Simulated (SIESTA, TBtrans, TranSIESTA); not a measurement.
# Transport through 13 atomic layers of GaAs(001), As-terminated, between Al(100) leads (relaxed at zero bias, lead layers held), part 2 of 2

How does 13 atomic layers of GaAs(001), As-terminated, between Al(100) leads (relaxed at zero bias, lead layers held) carry current as the voltage rises? The current runs along the third cell vector; the first and last atoms are layers of the leads.

SIESTA 5.4.2, TranSIESTA 5.4.2 and TBtrans 5.4.2; PBE, numerical atomic orbitals (DZP), PseudoDojo norm-conserving files converted to PSML; Green functions with half-infinite leads (the session's first sound run).

So far. Step 3 (One principal layer of the lead): SIESTA lists orbital radii in bohr. The longest on the lead's atoms, 7.97 bohr, is 4.22 Å, so two such orbitals overlap up to 8.43 Å; the nearest atoms of layers two apart are 10.30 Å apart. The projectors of the pseudopotentials let the Hamiltonian reach a little farther than the overlap. Step 4 (Self-consistent junction, 0 V): The open region is not held to a fixed charge; it ends 0.022 electron under neutrality, which is small.

### Step 5. T(E) at 0 V (continued)

One spin. Table of open channels of the lead by energy, zero at the Fermi level:

| energy (eV) | open channels of the lead |
| --- | --- |
| -1.000 | 3.09 |
| -0.960 | 3.14 |
| -0.880 | 3.14 |
| -0.840 | 3.09 |
| -0.800 | 3.09 |
| -0.720 | 3.03 |
| -0.680 | 3.03 |
| -0.640 | 3.03 |
| -0.560 | 3.01 |
| -0.520 | 3.01 |
| -0.440 | 3.01 |
| -0.400 | 3.06 |
| -0.360 | 3.12 |
| -0.280 | 3.14 |
| -0.240 | 3.20 |
| -0.200 | 3.26 |
| -0.120 | 3.26 |
| -0.080 | 3.31 |
| -0.040 | 3.31 |
| 0.000 | 3.17 |
| 0.040 | 3.23 |
| 0.080 | 3.23 |
| 0.120 | 3.17 |
| 0.200 | 3.13 |
| 0.240 | 3.13 |
| 0.280 | 3.19 |
| 0.360 | 3.35 |
| 0.400 | 3.35 |
| 0.440 | 3.30 |
| 0.520 | 3.55 |
| 0.560 | 3.55 |
| 0.640 | 3.60 |
| 0.680 | 3.60 |
| 0.720 | 3.66 |
| 0.800 | 3.60 |
| 0.840 | 3.49 |
| 0.880 | 3.55 |
| 0.960 | 3.60 |
| 1.000 | 3.66 |

One spin; device region. Density of states, device against energy, zero at the Fermi level; read off at these points:

| energy (eV) | density of states, device (states/eV) |
| --- | --- |
| -1.000 | 2.57 |
| -0.920 | 2.40 |
| -0.800 | 2.25 |
| -0.720 | 2.20 |
| -0.600 | 2.37 |
| -0.520 | 2.23 |
| -0.440 | 2.42 |
| -0.320 | 2.31 |
| -0.240 | 2.47 |
| -0.160 | 2.52 |
| -0.040 | 2.42 |
| 0.000 | 2.43 |
| 0.040 | 2.57 |
| 0.080 | 3.30 |
| 0.160 | 2.80 |
| 0.200 | 3.40 |
| 0.240 | 2.60 |
| 0.320 | 2.89 |
| 0.440 | 4.71 |
| 0.520 | 2.76 |
| 0.600 | 2.80 |
| 0.720 | 3.23 |
| 0.760 | 3.90 |
| 0.800 | 3.14 |
| 0.920 | 3.50 |
| 1.000 | 3.92 |

The conductance is 0.0222 G0. By hand: With G0 = 2e²/h = 77.48 µS, G = 0.0222 × 77.48 µS = 1.72 µS, a resistance of 582 kΩ a cell. Per area that is a resistance of 0.0951 Ω µm². The largest transmission lies at normal incidence, 0.59.

### Step 6. Self-consistent junction under bias

This step: PBE, numerical atomic orbitals (DZP), PseudoDojo norm-conserving files converted to PSML; open system by non-equilibrium Green functions (TranSIESTA 5.4.2).

The lower lead's level is set to +0.075 eV and the upper one's to -0.075 eV. The run starts from the density of the voltage before, since a large jump in bias often fails to converge.

Contents of DEV.fdf:

```
SystemLabel DEV
NumberOfAtoms 39
NumberOfSpecies 3
%block ChemicalSpeciesLabel
  1 13 Al
  2 33 As
  3 31 Ga
%endblock ChemicalSpeciesLabel
LatticeConstant 1.0 Ang
%block LatticeVectors
  4.040000 0.000000 0.000000
  0.000000 4.040000 0.000000
  0.000000 0.000000 44.466257
%endblock LatticeVectors
AtomicCoordinatesFormat Ang
%block AtomicCoordinatesAndAtomicSpecies
  0.000000 0.000000 1.010000 1
  2.020000 2.020000 1.010000 1
  2.020000 0.000000 3.030000 1
  0.000000 2.020000 3.030000 1
  0.000000 0.000000 5.050000 1
  2.020000 2.020000 5.050000 1
  2.020000 0.000000 7.070000 1
  0.000000 2.020000 7.070000 1
  -0.000000 -0.000000 8.938515 1
  2.020000 2.020000 9.010549 1
  2.020000 0.000000 10.807783 1
  0.000000 2.020000 10.975678 1
  -0.000000 -0.000000 12.644600 2
  2.020000 -0.000000 14.195878 3
  2.020000 2.020000 15.610583 2
  0.000000 2.020000 17.023805 3
  -0.000000 -0.000000 18.419844 2
  2.020000 0.000000 19.824467 3
  2.020000 2.020000 21.232034 2
  -0.000000 2.020000 22.635031 3
  -0.000000 0.000000 24.031983 2
  2.020000 0.000000 25.432941 3
  2.020000 2.020000 26.849425 2
  0.000000 2.020000 28.262971 3
  -0.000000 -0.000000 29.815402 2
  2.020000 0.000000 31.489554 1
  0.000000 2.020000 31.662479 1
  -0.000000 -0.000000 33.555769 1
  2.020000 2.020000 33.472514 1
  2.020000 0.000000 35.479304 1
  0.000000 2.020000 35.464987 1
  0.000000 0.000000 37.396257 1
  2.020000 2.020000 37.396257 1
  2.020000 0.000000 39.416257 1
  0.000000 2.020000 39.416257 1
  0.000000 0.000000 41.436257 1
  2.020000 2.020000 41.436257 1
  2.020000 0.000000 43.456257 1
  0.000000 2.020000 43.456257 1
%endblock AtomicCoordinatesAndAtomicSpecies
XC.Functional GGA
XC.Authors PBE
PAO.BasisSize DZP
PAO.EnergyShift 0.01 Ry
PAO.SplitNorm 0.15
Mesh.Cutoff 250 Ry
ElectronicTemperature 300 K
Spin non-polarized
MaxSCFIterations 120
SCF.MustConverge true
SCF.DM.Tolerance 0.002
SCF.H.Tolerance 0.03 eV
TS.SCF.DM.Tolerance 0.0001
TS.SCF.H.Tolerance 3.675e-04 Ry
SCF.Mixer.Method Pulay
SCF.Mixer.Weight 0.05
SCF.Mixer.History 4
WriteMullikenPop 1
%block kgrid.MonkhorstPack
  6 0 0 0.0
  0 6 0 0.0
  0 0 2 0.0
%endblock kgrid.MonkhorstPack
%block TS.Elecs
  Left
  Right
%endblock TS.Elecs
%block TS.Elec.Left
  HS ELEC.TSHS
  DM-init bulk
  chemical-potential Left
  semi-inf-direction -A3
  electrode-position 1
  bulk true
  Eta 0.0001 eV
  Out-of-core true
  tbt.Out-of-core false
%endblock TS.Elec.Left
%block TS.Elec.Right
  HS ELEC.TSHS
  DM-init bulk
  chemical-potential Right
  semi-inf-direction +A3
  electrode-position end -1
  bulk true
  Eta 0.0001 eV
  Out-of-core true
  tbt.Out-of-core false
%endblock TS.Elec.Right
%block TS.ChemPots
  Left
  Right
%endblock TS.ChemPots
%block TS.ChemPot.Left
  mu V/2
  contour.eq
    begin
      C-Left
      T-Left
    end
%endblock TS.ChemPot.Left
%block TS.Contour.C-Left
  part circle
  from -60.0 eV + V/2 to -10 kT + V/2
  points 40
  method g-legendre
%endblock TS.Contour.C-Left
%block TS.Contour.T-Left
  part tail
  from prev to inf
  points 10
  method g-fermi
%endblock TS.Contour.T-Left
%block TS.ChemPot.Right
  mu -V/2
  contour.eq
    begin
      C-Right
      T-Right
    end
%endblock TS.ChemPot.Right
%block TS.Contour.C-Right
  part circle
  from -60.0 eV - V/2 to -10 kT - V/2
  points 40
  method g-legendre
%endblock TS.Contour.C-Right
%block TS.Contour.T-Right
  part tail
  from prev to inf
  points 10
  method g-fermi
%endblock TS.Contour.T-Right
TS.Elecs.Neglect.Principal true
TS.Contours.Eq.Pole 2.5 eV
%block TS.Contours.nEq
  neq
%endblock TS.Contours.nEq
%block TS.Contour.nEq.neq
  part line
  from -|V|/2 - 5 kT to |V|/2 + 5 kT
  delta 0.02 eV
  method mid-rule
%endblock TS.Contour.nEq.neq
Diag.ParallelOverK true
SaveElectrostaticPotential true
DM.UseSaveDM true
SolutionMethod transiesta
TS.Voltage 0.15 eV
TS.SCF.dQ.Converge false
TS.Contours.nEq.Eta 0.005 eV
```

The run is started by

```sh
> OMP_NUM_THREADS=1 mpirun -n 4 siesta DEV.fdf > main.scf0.15.out
```

Run time: 55 min. Hardware: 4 MPI ranks of Arm Neoverse V1, shared host; peak memory 1.5 GiB.

Under bias the cycle did not settle; smaller steps in voltage or gentler mixing are the usual cure. The sweep ends here.

### Step 7. Summary of results

```json
{"conductance, first run": "0.0222 G₀", "largest force component left on a free atom in the relaxation shown, at its settings": "0.0741 eV/Å"}
```

The zero-bias conductance is 0.0222 G0; for this first case no current-voltage curve was obtained, because fewer than two biased runs ended. The junction passes 0.69 % of what the lead's channels allow. In the case first run T(E) doesn't run one way near the Fermi level; it lies from 0.020 to 0.030 within 0.08 eV. The transverse mesh and the energy step were not refined, so the conductance is not shown to be converged. TranSIESTA warns that the electrodes have fewer than the 20 k-points along the current that it recommends. The barrier is strained to the lead's lattice, with one termination and registry; semilocal functionals give it too small a gap.

[Logs are printed without paths, hosts, clocks, repeated set-up lines and the standing remarks that a program may print on its own settings, such as how far it seeks lower states.]

[Hosts, paths, dates, database ids (printed as entryN), source tags and the programs' standing remarks are cut or masked in the printed files.]
